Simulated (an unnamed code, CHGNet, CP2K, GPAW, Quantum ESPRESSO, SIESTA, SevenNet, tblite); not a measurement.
## Running random cubic perovskite-type alloy of BaTiO3 and PbTiO3 (40 atoms) with CP2K

Wanted: CP2K inputs and outputs for random cubic perovskite-type alloy of BaTiO3 and PbTiO3 (40 atoms), checked against a plane-wave reference.

Calculated with CP2K 2026.2; the method is named at each step.

## Step 1: The starting structure

The cell holds 40 atoms: 4 Pb, 8 Ti, 24 O and 4 Ba. Cell: a = 7.970 Å, b = 7.970 Å, c = 7.970 Å, α = 90.0°, β = 90.0°, γ = 90.0°. It derives from BaTiO3 (cubic perovskite-type), repeated 2×2×2. Cubic perovskite-type BaTiO3, 2 x 2 x 2 conventional cells, 4 of 8 Ba sites given to Pb at random (x = 0.500), lattice by Vegard's rule (cell 3.985, 3.985, 3.985, 90, 90, 90); not relaxed, displaced by a Gaussian of 0.02 Å. Then every atom was moved at random, 0.03 Å r.m.s. a Cartesian component.

The yardstick, on the same geometry:

```
method                                           : Kohn-Sham DFT, PBE, PAW, plane waves (unnamed code); cutoff 420 eV, Γ point, fermi-dirac smearing of 0.05 eV; PAW set soft_2
r.m.s. force component                           : 0.5212 eV/Å
longest force                                    : 2.229 eV/Å
pressure                                         : 3.394 GPa
gap (highest filled to lowest empty level) : 1.42 eV
SCF cycles                                       : 8
time                                             : 2.6 s on 8 threads of Arm Neoverse V2, shared host
CPU time                                         : 13 s
```

## Step 2: PBE, DZVP-MOLOPT-SR, 800/50 Ry, diagonalisation

Method: Kohn-Sham DFT, PBE, GTH-PBE pseudopotentials, Gaussian and plane waves, DZVP-MOLOPT-SR-GTH, diagonalisation.

input.inp

```
&GLOBAL
  PROJECT cell
  RUN_TYPE ENERGY_FORCE
  PRINT_LEVEL LOW
&END GLOBAL
&FORCE_EVAL
  METHOD QS
  STRESS_TENSOR ANALYTICAL
  &DFT
    BASIS_SET_FILE_NAME BASIS_MOLOPT
    POTENTIAL_FILE_NAME GTH_POTENTIALS
    &MGRID
      CUTOFF 800
      REL_CUTOFF 50
      NGRIDS 5
    &END MGRID
    &QS
      EPS_DEFAULT 1.0E-12
    &END QS
    &SCF
      SCF_GUESS ATOMIC
      EPS_SCF 1.0E-06
      MAX_SCF 200
      ADDED_MOS 14
      &DIAGONALIZATION
        ALGORITHM STANDARD
      &END DIAGONALIZATION
      &SMEAR ON
        METHOD FERMI_DIRAC
        ELECTRONIC_TEMPERATURE [K] 580
      &END SMEAR
      &MIXING
        METHOD BROYDEN_MIXING
        ALPHA 0.3
        NBROYDEN 8
      &END MIXING
      &PRINT
        &RESTART OFF
        &END RESTART
      &END PRINT
    &END SCF
    &XC
      &XC_FUNCTIONAL PBE
      &END XC_FUNCTIONAL
    &END XC
    &PRINT
      &MULLIKEN ON
      &END MULLIKEN
      &LOWDIN ON
      &END LOWDIN
      &MO ON
        EIGENVALUES T
        OCCUPATION_NUMBERS T
        MO_INDEX_RANGE 137 160
        &EACH
          QS_SCF 0
        &END EACH
        ADD_LAST NUMERIC
      &END MO
    &END PRINT
  &END DFT
  &SUBSYS
    &CELL
      A 7.97000 0.00000 0.00000
      B 0.00000 7.97000 0.00000
      C 0.00000 0.00000 7.97000
    &END CELL
    &COORD
      SCALED
      Pb 0.99432 0.99781 0.00549
      Ti 0.26314 0.24990 0.25064
      O 0.25613 0.25370 0.99204
      O 0.00210 0.24291 0.25572
      O 0.25448 0.00539 0.25688
      Pb 0.99299 0.99169 0.50889
      Ti 0.24573 0.24891 0.74954
      O 0.25321 0.24156 0.50303
      O 0.99630 0.24468 0.74413
      O 0.25259 0.98917 0.75009
      Ba 0.00045 0.50223 0.99963
      Ti 0.24658 0.74452 0.24683
      O 0.25182 0.75171 0.99592
      O 0.99625 0.74958 0.24756
      O 0.25367 0.50309 0.25076
      Pb 0.99603 0.50200 0.49913
      Ti 0.23788 0.74598 0.74545
      O 0.25870 0.74152 0.49872
      O 0.99511 0.74786 0.75195
      O 0.23996 0.49517 0.74551
      Pb 0.50126 0.99574 0.00168
      Ti 0.76004 0.24196 0.24193
      O 0.75933 0.25326 0.00116
      O 0.49538 0.24786 0.24453
      O 0.75447 0.99842 0.24873
      Ba 0.50240 0.00079 0.49992
      Ti 0.75547 0.24707 0.74861
      O 0.74985 0.24775 0.50664
      O 0.49162 0.24321 0.74306
      O 0.76037 0.99538 0.75922
      Ba 0.49584 0.49812 0.99670
      Ti 0.74933 0.74068 0.25637
      O 0.75444 0.74860 0.99630
      O 0.50128 0.74619 0.25313
      O 0.74722 0.49717 0.24334
      Ba 0.49596 0.49904 0.49611
      Ti 0.74876 0.74597 0.74409
      O 0.75772 0.75586 0.50193
      O 0.49706 0.74862 0.74667
      O 0.74422 0.49884 0.75612
    &END COORD
    &KIND Pb
      BASIS_SET DZVP-MOLOPT-SR-GTH-q4
      POTENTIAL GTH-PBE-q4
    &END KIND
    &KIND Ti
      BASIS_SET DZVP-MOLOPT-SR-GTH-q12
      POTENTIAL GTH-PBE-q12
    &END KIND
    &KIND O
      BASIS_SET DZVP-MOLOPT-SR-GTH-q6
      POTENTIAL GTH-PBE-q6
    &END KIND
    &KIND Ba
      BASIS_SET DZVP-MOLOPT-SR-GTH-q10
      POTENTIAL GTH-PBE-q10
    &END KIND
  &END SUBSYS
  &PRINT
    &FORCES ON
    &END FORCES
    &STRESS_TENSOR ON
    &END STRESS_TENSOR
  &END PRINT
&END FORCE_EVAL
```

The run is started by

```console
$ OMP_NUM_THREADS=1 mpirun -np 4 cp2k.psmp -i input.inp > output.txt
```

Numbers of over 12 decimals in the logs are rounded to 6 here.

Output:

```text
CP2K| version string:                                       CP2K version 2026.2
 CP2K| Input file name                                                 input.inp
 GLOBAL| Basis set file name                                        BASIS_MOLOPT
 GLOBAL| Potential file name                                      GTH_POTENTIALS
 GLOBAL| Run type                                                   ENERGY_FORCE
 GLOBAL| Total number of message passing processes                             4
 GLOBAL| Number of threads for this process                                    1
 TOTAL NUMBERS AND MAXIMUM NUMBERS
  Total number of            - Atomic kinds:                                   4
                             - Atoms:                                         40
                             - Shell sets:                                    40
                             - Shells:                                       228
                             - Primitive Cartesian functions:                212
                             - Cartesian basis functions:                    700
                             - Spherical basis functions:                    628
  Maximum angular momentum of- Orbital basis functions:                        3
                             - Local part of the GTH pseudopotential:          2
                             - Non-local part of the GTH pseudopotential:      4
 SCF PARAMETERS         Density guess:                                    ATOMIC
                        max_scf:                                             200
                        eps_scf:                                        1.00E-06
                        added MOs                                        14    0
                        Mixing method:                            BROYDEN_MIXING
                                                charge density mixing in g-space
                        Smear method:                                FERMI_DIRAC
                        Electronic temperature [K]:                        580.0
                        Electronic temperature [a.u.]:                  1.84E-03
                        Accuracy threshold:                             1.00E-10
 Extrapolation method: initial_guess
 Number of electrons:                                                        296
 Number of occupied orbitals:                                                148
 Number of molecular orbitals:                                               162
 Number of orbital functions:                                                628
 Number of independent orbital functions:                                    628
 SCF WAVEFUNCTION OPTIMIZATION
  Step     Update method      Convergence         Total energy    Change
     1 NoMix/Diag. 0.30E+00     1.95840139      -972.1380125995 -9.72E+02
     2 Broy./Diag. 0.30E+00     0.40998821      -943.4111677548  2.87E+01
     3 Broy./Diag. 0.30E+00     0.10674570      -967.5388379828 -2.41E+01
     4 Broy./Diag. 0.30E+00     0.08362178      -969.2667805833 -1.73E+00
     5 Broy./Diag. 0.30E+00     0.07618108      -969.6226710997 -3.56E-01
     6 Broy./Diag. 0.30E+00     0.00903017      -969.3827876925  2.40E-01
     7 Broy./Diag. 0.30E+00     0.00322638      -968.6802305802  7.03E-01
[...]
14 Broy./Diag. 0.30E+00     0.00000712      -968.5797848917 -3.86E-07
    15 Broy./Diag. 0.30E+00     0.00000211      -968.5798595730 -7.47E-05
    16 Broy./Diag. 0.30E+00     0.00000055      -968.5798729623 -1.34E-05
  *** SCF run converged in    16 steps ***
  Electronic density on regular grids:       -296.0000000000        0.0000000000
  Core density on regular grids:              295.9999999998       -0.0000000002
  Total charge density on r-space grids:       -0.0000000002
  Total charge density g-space grids:          -0.0000000002
  Overlap energy of the core charge distribution:               1.01e-12
  Self energy of the core charge distribution:              -2090.018062
  Core Hamiltonian energy:                                    546.504686
  Hartree energy:                                             737.561463
  Exchange-correlation energy:                               -162.627960
  Electronic entropic energy:                                  -3.45819e-07
  Fermi energy:                                                 0.295844
  Total energy:                                              -968.579873
  Total energy (extrapolated to T->0):                       -968.579873
 MO| EIGENVALUES AND OCCUPATION NUMBERS
 MO|
 MO|  Index      Eigenvalue [a.u.]        Eigenvalue [eV]             Occupation
 MO|    137               0.241970               6.584343               2.000000
 MO|    138               0.247701               6.740284               2.000000
 MO|    139               0.250052               6.804269               2.000000
 MO|    140               0.251640               6.847478               2.000000
 MO|    141               0.251943               6.855717               2.000000
 MO|    142               0.262469               7.142135               2.000000
[...]
MO|    158               0.381829              10.390108               0.000000
 MO|    159               0.382854              10.417986               0.000000
 MO|    160               0.383343              10.431303               0.000000
 MO| Sum:                                                             296.000000
 MO| E(Fermi):            0.295844 a.u.          8.050331 eV
 !-----------------------------------------------------------------------------!
                     Mulliken Population Analysis
 #  Atom  Element  Kind  Atomic population                           Net charge
       1     Pb       1          2.814932                              1.185068
       2     Ti       2         11.356774                              0.643226
       3     O        3          6.663281                             -0.663281
       4     O        3          6.626694                             -0.626694
       5     O        3          6.638861                             -0.638861
       6     Pb       1          2.802437                              1.197563
[...]
# Total charge                            296.000000                 -0.000000
 !-----------------------------------------------------------------------------!
 LOWDIN POPULATION ANALYSIS
 #  Atom  Element  Kind  Atomic population                           Net charge
[...]
38     O        3          6.552497                             -0.552497
      39     O        3          6.614868                             -0.614868
      40     O        3          6.605366                             -0.605366
 # Total charge                            296.000000                 -0.000000
 ENERGY| Total FORCE_EVAL ( QS ) energy [hartree]           -968.579854
 FORCES| Atomic forces [hartree/bohr]
 FORCES|   Atom     x               y               z               |f|
 FORCES|      1  1.61846626E-03 -3.93617797E-03 -2.24727848E-03   4.81281525E-03
 FORCES|      2 -3.95458011E-03 -3.67939001E-02 -9.75419275E-04   3.70186606E-02
 FORCES|      3 -1.13873836E-02 -3.59593958E-03  1.31193018E-02   1.77403316E-02
 FORCES|      4 -2.43463179E-02  1.09128666E-02 -1.04460360E-03   2.67006563E-02
 FORCES|      5 -5.92607237E-03 -2.58820890E-03 -4.82489885E-03   8.06825929E-03
 FORCES|      6  9.19925804E-03  1.16160093E-02 -4.94541291E-03   1.56209836E-02
[...]
FORCES|     38  2.81013393E-03  4.95486678E-04 -9.11440926E-03   9.55064479E-03
 FORCES|     39  1.93219130E-02 -2.71506124E-03  3.30508816E-03   1.97896813E-02
 FORCES|     40  4.73653395E-03 -2.32546223E-03 -4.39768821E-04   5.29489613E-03
 FORCES| Sum    -1.56029561E-03 -1.33453397E-04  3.81096764E-04
 FORCES| Total atomic force                                       1.61169691E-03
 STRESS| Analytical stress tensor [bar]
 STRESS|                        x                   y                   z
 STRESS|      x        4.50947310544E+04   1.17118128992E+03  -3.33833909561E+02
 STRESS|      y        1.17118128992E+03   4.07747816827E+04   2.89779476136E+02
 STRESS|      z       -3.33833909561E+02   2.89779476136E+02   5.13031823876E+04
 STRESS| 1/3 Trace                                             4.57242317082E+04
```

Banners, paths, timers and routine set-up lines are dropped from the logs unmarked, and long logs keep their key lines alone; longer cuts are marked.

Compared with the plane-wave run:

| Item | Value |
| --- | --- |
| r.m.s. force component | 0.5515 eV/Å |
| r.m.s. difference of force components | 42.45 meV/Å |
| longest difference of force vectors | 204.9 meV/Å |
| force difference over r.m.s. force | 8.146 % |
| slope of forces against the reference's | 1.056 |
| correlation of force components | 0.9985 |
| gap (highest filled to lowest empty level) | 1.356 eV |
| gap difference | -0.0644 eV |
| pressure | 4.572 GPa |
| pressure difference | 1.179 GPa |

Length of the force difference by element (eV/Å):

| element | atoms | mean | most |
| --- | --- | --- | --- |
| Ba | 4 | 0.064 | 0.10 |
| O | 24 | 0.053 | 0.089 |
| Pb | 4 | 0.030 | 0.055 |
| Ti | 8 | 0.11 | 0.20 |

Levels nearest the highest filled one (eV from it): -0.79, -0.63, -0.57, -0.53, -0.52, -0.23, -0.17, -0.13, -0.10, -0.04, -0.01, 0.00, 1.36, 1.37, 1.39, 1.48, 1.51, 1.53, 2.92, 2.96, 3.00, 3.02, 3.05, 3.06.

The surroundings of Pb1, one of the 4 Pb atoms, nearest first, numbered as they follow in the input and with coordinates relative to it.

| atom | x | y | z | distance (Å) | Mulliken charge (e) | Fx | Fy | Fz (eV/Å) |
| --- | --- | --- | --- | --- | --- | --- | --- | --- |
| Pb1 | 0.00 | 0.00 | 0.00 | 0.00 | 1.19 | 0.08 | -0.20 | -0.12 |
| O30 | -1.86 | -0.02 | -1.96 | 2.71 | -0.65 | -0.36 | 0.58 | 0.16 |
| O25 | -1.91 | 0.00 | 1.94 | 2.72 | -0.64 | -0.48 | 0.85 | 0.01 |
| O33 | -1.91 | -1.99 | -0.07 | 2.76 | -0.67 | 0.14 | 0.44 | 0.76 |
| O14 | 0.02 | -1.98 | 1.93 | 2.76 | -0.64 | 0.66 | 0.13 | 0.13 |
| O23 | -1.87 | 2.04 | -0.03 | 2.77 | -0.64 | -0.56 | 0.03 | 0.69 |
| O4 | 0.06 | 1.95 | 1.99 | 2.79 | -0.63 | -1.25 | 0.56 | -0.05 |
| O19 | 0.01 | -1.99 | -2.02 | 2.84 | -0.62 | 0.78 | -0.24 | -0.18 |
| O13 | 2.05 | -1.96 | -0.08 | 2.84 | -0.66 | 0.35 | -0.23 | 1.15 |
| O9 | 0.02 | 1.97 | -2.08 | 2.87 | -0.61 | -0.33 | -0.08 | 0.03 |
| O5 | 2.07 | 0.06 | 2.00 | 2.88 | -0.64 | -0.30 | -0.13 | -0.25 |
| O10 | 2.06 | -0.07 | -2.04 | 2.90 | -0.63 | -0.49 | -0.21 | -0.08 |
| O3 | 2.09 | 2.04 | -0.11 | 2.92 | -0.66 | -0.59 | -0.18 | 0.67 |

Forces lie 8.1 % from the reference's.

## Step 3: PBE, TZVP-UZH, 800/50 Ry, diagonalisation

Method: Kohn-Sham DFT, PBE, GTH-PBE pseudopotentials, Gaussian and plane waves, TZVP-MOLOPT (UZH set), diagonalisation.

input.inp: that of step 2 with these lines changed.

```diff
@@ -9,4 +9,4 @@
   &DFT
-    BASIS_SET_FILE_NAME BASIS_MOLOPT
-    POTENTIAL_FILE_NAME GTH_POTENTIALS
+    BASIS_SET_FILE_NAME BASIS_MOLOPT_UZH
+    POTENTIAL_FILE_NAME POTENTIAL_UZH
     &MGRID
@@ -68,7 +68,30 @@
     &COORD
-      SCALED
-[... 40 atom lines left out: the same atoms as in the first run ...]
+      Pb 7.92473 7.95255 0.04376
+      Ti 2.09723 1.99170 1.99760
+      O 2.04136 2.02199 7.90656
+      O 0.01674 1.93599 2.03809
+      O 2.02821 0.04296 2.04733
+      Pb 7.91413 7.90377 4.05585
+      Ti 1.95847 1.98381 5.97383
+      O 2.01808 1.92523 4.00915
+      O 7.94051 1.95010 5.93072
+      O 2.01314 7.88368 5.97822
+      Ba 0.00359 4.00277 7.96705
+      Ti 1.96524 5.93382 1.96724
+      O 2.00701 5.99113 7.93748
+      O 7.94011 5.97415 1.97305
+      O 2.02175 4.00963 1.99856
+      Pb 7.93836 4.00094 3.97807
+      Ti 1.89590 5.94546 5.94124
+      O 2.06184 5.90991 3.97480
+      O 7.93103 5.96044 5.99304
+      O 1.91248 3.94650 5.94171
+[... 16 atom lines left out ...]
+      Ti 5.96762 5.94538 5.93040
+      O 6.03903 6.02420 4.00038
+      O 3.96157 5.96650 5.95096
+      O 5.93143 3.97575 6.02628
     &END COORD
     &KIND Pb
-      BASIS_SET DZVP-MOLOPT-SR-GTH-q4
+      BASIS_SET TZVP-MOLOPT-PBE-GTH-q4
       POTENTIAL GTH-PBE-q4
@@ -76,3 +99,3 @@
     &KIND Ti
-      BASIS_SET DZVP-MOLOPT-SR-GTH-q12
+      BASIS_SET TZVP-MOLOPT-PBE-GTH-q12
       POTENTIAL GTH-PBE-q12
@@ -80,3 +103,3 @@
     &KIND O
-      BASIS_SET DZVP-MOLOPT-SR-GTH-q6
+      BASIS_SET TZVP-MOLOPT-PBE-GTH-q6
       POTENTIAL GTH-PBE-q6
@@ -84,3 +107,3 @@
     &KIND Ba
-      BASIS_SET DZVP-MOLOPT-SR-GTH-q10
+      BASIS_SET TZVP-MOLOPT-PBE-GTH-q10
       POTENTIAL GTH-PBE-q10
```

Output:

```text
CP2K| version string:                                       CP2K version 2026.2
 CP2K| Input file name                                                 input.inp
 GLOBAL| Basis set file name                                    BASIS_MOLOPT_UZH
 GLOBAL| Potential file name                                       POTENTIAL_UZH
 GLOBAL| Run type                                                   ENERGY_FORCE
 GLOBAL| Total number of message passing processes                             4
 GLOBAL| Number of threads for this process                                    1
[... lines left out ...]
                        Smear method:                                FERMI_DIRAC
[... lines left out ...]
 Number of electrons:                                                        296
[... lines left out ...]
  Step     Update method    Convergence         Total energy    Change
[... lines left out ...]
  *** SCF run converged in    18 steps ***
[... lines left out ...]
  Fermi energy:                                                 0.294945
  Total energy:                                              -967.272437
  Total energy (extrapolated to T->0):                       -967.272436
[... lines left out ...]
 MO| E(Fermi):            0.294945 a.u.          8.025852 eV
[... lines left out ...]
      39     O        3          5.763641                              0.236359
      40     O        3          5.716596                              0.283404
 # Total charge                            296.000000                 -0.000000
 ENERGY| Total FORCE_EVAL ( QS ) energy [hartree]           -967.272434
 FORCES| Atomic forces [hartree/bohr]
 FORCES|   Atom     x               y               z               |f|
 FORCES|      1  2.26374966E-03 -3.97900445E-03 -2.35190864E-03   5.14669925E-03
 FORCES|      2 -4.03789600E-03 -3.45159094E-02 -7.24796260E-04   3.47588541E-02
 FORCES|      3 -1.09589555E-02 -3.13892770E-03  1.35436129E-02   1.77025711E-02
[...]
FORCES|     39  1.86109872E-02 -2.63135695E-03  3.33607965E-03   1.90898484E-02
 FORCES|     40  4.57976945E-03 -2.52592862E-03 -8.88725569E-05   5.23091789E-03
 FORCES| Sum    -1.58577572E-03 -1.94356986E-04  3.87323373E-04
 FORCES| Total atomic force                                       1.64392174E-03
 STRESS| Analytical stress tensor [bar]
 STRESS|                        x                   y                   z
 STRESS|      x        4.93138830447E+04   1.11490898164E+03  -2.48788252372E+02
 STRESS|      y        1.11490898164E+03   4.47998765201E+04   3.34271150191E+02
 STRESS|      z       -2.48788252372E+02   3.34271150191E+02   5.49610460064E+04
 STRESS| 1/3 Trace                                             4.96916018570E+04
```

Compared with the plane-wave run:

* r.m.s. force component: 0.5322 eV/Å
* r.m.s. difference of force components: 22.86 meV/Å
* longest difference of force vectors: 85.12 meV/Å
* force difference over r.m.s. force: 4.386 %
* slope of forces against the reference's: 1.02
* correlation of force components: 0.9993
* gap (highest filled to lowest empty level): 1.293 eV
* gap difference: -0.1273 eV
* pressure: 4.969 GPa
* pressure difference: 1.575 GPa

Against the first run (8.1 %), the force difference from the reference is 4.4 %, with 864 basis functions against 628; this set comes with other potentials too, so the change isn't the basis's alone.

[end of part 1 of 2]

[Also dropped from logs without a mark: logging warnings of Python, and SIESTA's first energy breakdown and zero terms.]

[Logs are printed without paths, hosts, clocks, repeated set-up lines and the standing remarks that a program may print on its own settings, such as how far it seeks lower states.]

[Hosts, paths, dates, database ids (printed as entryN), source tags and the programs' standing remarks are cut or masked in the printed files.]

[This study's Quantum ESPRESSO runs used version 7.5.]
